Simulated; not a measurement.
Computed results, one entry a study.

```json
{"subject": "Simulated STM of Pt(110)-(1x3)-I, longbridge site", "lattice_ang": [[11.76, 0.0, 0.0], [0.0, 2.7719, 0.0], [0.0, 0.0, 24.5496]], "atoms": [["Pt", 0.0, 0.0, 0.3462], ["Pt", 0.3333, 0.0, 0.3462], ["Pt", 0.6667, 0.0, 0.3462], ["Pt", 0.1667, 0.5, 0.4027], ["Pt", 0.5, 0.5, 0.4027], ["Pt", 0.8333, 0.5, 0.4027], ["Pt", 0.998, 0.0, 0.4618], ["Pt", 0.3354, 0.0, 0.4618], ["Pt", 0.6667, 0.0, 0.4607], ["Pt", 0.1667, 0.5, 0.5177], ["Pt", 0.4946, 0.5, 0.5257], ["Pt", 0.8387, 0.5, 0.5257], ["Pt", 0.0075, 0.0, 0.5786], ["Pt", 0.3258, 0.0, 0.5786], ["Pt", 0.6667, 0.0, 0.5712], ["I", 0.1667, 0.0, 0.6577]], "method": "plane-wave DFT, PBE, built-in PAW; Tersoff-Hamann images (and 1 further level or step)", "program": "unnamed code", "settings_of_one_run": "cutoff 420 eV, 6×22×1 k-mesh, Fermi-Dirac occupations, smearing width 0.05 eV, surface Pt(110)-(1x3)-I, longbridge site, biases (-0.1, -0.5, -1, 0.1, 0.5, 1) V, heights (2.5, 4) Å, PAW set soft 2", "cost": "4 runs, 25 min in all on 4 threads of Arm Neoverse V1, shared host (the runs of this entry)", "notes": "The program’s warnings: xc potential rough in thin density. Windows of 0.1 eV or less hold few states of the mesh, so their images are sensitive to sampling. The in-plane cell was held at the value typed in, not relaxed. Spin-orbit coupling is left out, which matters for the bands of elements this heavy.", "results": {"work_function": "4.33 eV", "filled_states_sample_bias_minus_0p1_v_setpoint_the_mean_density_at_4_a": "corrugation 1.4 Å, highest over I", "filled_states_sample_bias_minus_0p5_v_setpoint_the_mean_density_at_4_a": "corrugation 1.7 Å, highest over I", "filled_states_sample_bias_minus_1_v_setpoint_the_mean_density_at_4_a": "corrugation 1.8 Å, highest over I", "empty_states_sample_bias_plus_0p1_v_setpoint_the_mean_density_at_4_a": "corrugation 1.6 Å, highest over I", "empty_states_sample_bias_plus_0p5_v_setpoint_the_mean_density_at_4_a": "corrugation 2.1 Å, highest over I", "empty_states_sample_bias_plus_1_v_setpoint_the_mean_density_at_4_a": "corrugation 2.3 Å, highest over I"}}
```

[Logs are printed without paths, hosts, clocks, repeated set-up lines and the standing remarks that a program may print on its own settings, such as how far it seeks lower states.]

[Hosts, paths, dates, database ids (printed as entryN), source tags and the programs' standing remarks are cut or masked in the printed files.]
